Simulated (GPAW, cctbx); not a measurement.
## Reading charge transfer from structure factors

(AlAs)3(MgS)3, Pmm2 (no. 25), a = 4.0435 Å, b = 4.0666 Å, c = 17.1681 Å, α = 90.00°, β = 90.00°, γ = 90.00°.

```
atom  mult.    x    y       z
 As1      1  1/2    0  0.0770
 As2      1    0  1/2  0.2443
 As3      1  1/2    0  0.4109
  S1      1    0  1/2  0.5918
  S2      1  1/2    0  0.7566
  S3      1    0  1/2  0.9209
 Al1      1    0    0  0.9972
 Al2      1  1/2  1/2  0.1637
 Al3      1    0    0  0.3315
 Mg1      1  1/2  1/2  0.5034
 Mg2      1    0    0  0.6689
 Mg3      1  1/2  1/2  0.8337
```

The cell is a (AlAs)3(MgS)3 superlattice along [001] of the zinc-blende type, started at the mean lattice constant and relaxed freely, with no substrate.

Absolute values of the static structure factors of the conventional cell from DFT (PBE, GPAW) against free spherical atoms, in electrons:

| hkl | d (Å) | free atoms | crystal |
| --- | --- | --- | --- |
| 001 | 17.168 | 34.85 | 34.93 |
| 002 | 8.584 | 0.63 | 0.65 |
| 003 | 5.723 | 16.83 | 17.03 |
| 004 | 4.292 | 0.89 | 0.93 |
| 010 | 4.067 | 16.70 | 16.75 |
| 100 | 4.043 | 15.38 | 15.46 |
| 011 | 3.957 | 0.34 | 0.34 |
| 101 | 3.936 | 0.11 | 0.12 |
| 012 | 3.675 | 33.34 | 33.41 |
| 102 | 3.658 | 32.95 | 32.95 |

**Question.** Which way does charge move, and which reflections show it best?

Project each element's phase sum on the total phase. |F| rises if density moves to atoms that scatter in phase and falls if it moves to atoms that scatter against it; the rule is for low angles, since changes of shape take over beyond. Where all elements are in phase the terms compete, and the compactness of the donor's and the acceptor's density matters too.

| hkl | As in phase | S in phase | Al in phase | Mg in phase | change (e) | (%) |
| --- | --- | --- | --- | --- | --- | --- |
| 001 | +2.0 | -2.0 | +1.8 | -1.9 | +0.08 | +0.2 |
| 002 | 0.0 | 0.0 | 0.0 | 0.0 | +0.01 | +2.4 |
| 003 | +1.0 | -0.9 | +0.3 | -0.4 | +0.20 | +1.2 |
| 004 | 0.0 | +0.1 | 0.0 | 0.0 | +0.03 | +3.8 |
| 010 | +1.0 | -1.0 | +1.0 | -1.0 | +0.06 | +0.3 |
| 100 | +1.0 | -1.0 | -1.0 | +1.0 | +0.09 | +0.6 |
| 011 | 0.0 | 0.0 | 0.0 | 0.0 | 0.00 | - |
| 101 | 0.0 | 0.0 | 0.0 | 0.0 | +0.01 | - |

Low-angle reflections that set elements apart and change by more than 0.05 e: 001, 003, 010 and 100 (002 and 004 hardly move and tell little). The signs fit a gain of density on As and S and a loss on Al and Mg, apart from 100. The best witness is 003, +1.2 %, where S enters with -0.9. The real-space density agrees: Voronoi charges As -0.25, S -0.33, Al +0.22, Mg +0.36 e. The shortest bond, S–Al, has Δρ = +0.11 e/Å³ at its midpoint, a covalent bond charge.

Run times and hardware (MgAlAsS), on shared hosts:

| program | run | level | atoms | k-mesh | cutoff | hardware | wall time |
| --- | --- | --- | --- | --- | --- | --- | --- |
| GPAW | relaxation | PBE | 12 | 6×6×2 | 570 eV | 4 MPI ranks of Arm Neoverse V1 | 22 min |
| GPAW | SCF and density | PBE | 12 | 6×6×2 | 450 eV | 4 MPI ranks of Arm Neoverse V1 | 61 s |
| cctbx | structure factors | – | – | – | – | 1 thread of Arm Neoverse V1 | 0.34 s |

Each time is that of one step. Some steps read the files of earlier runs, which need not all be listed here.

[Outputs are excerpts: Python notices, other lines and further rows are left out; steps that failed or that the build refused (PBEsol, TPSS) are not shown.]

[Logs are printed without paths, hosts, clocks, repeated set-up lines and the standing remarks that a program may print on its own settings, such as how far it seeks lower states.]
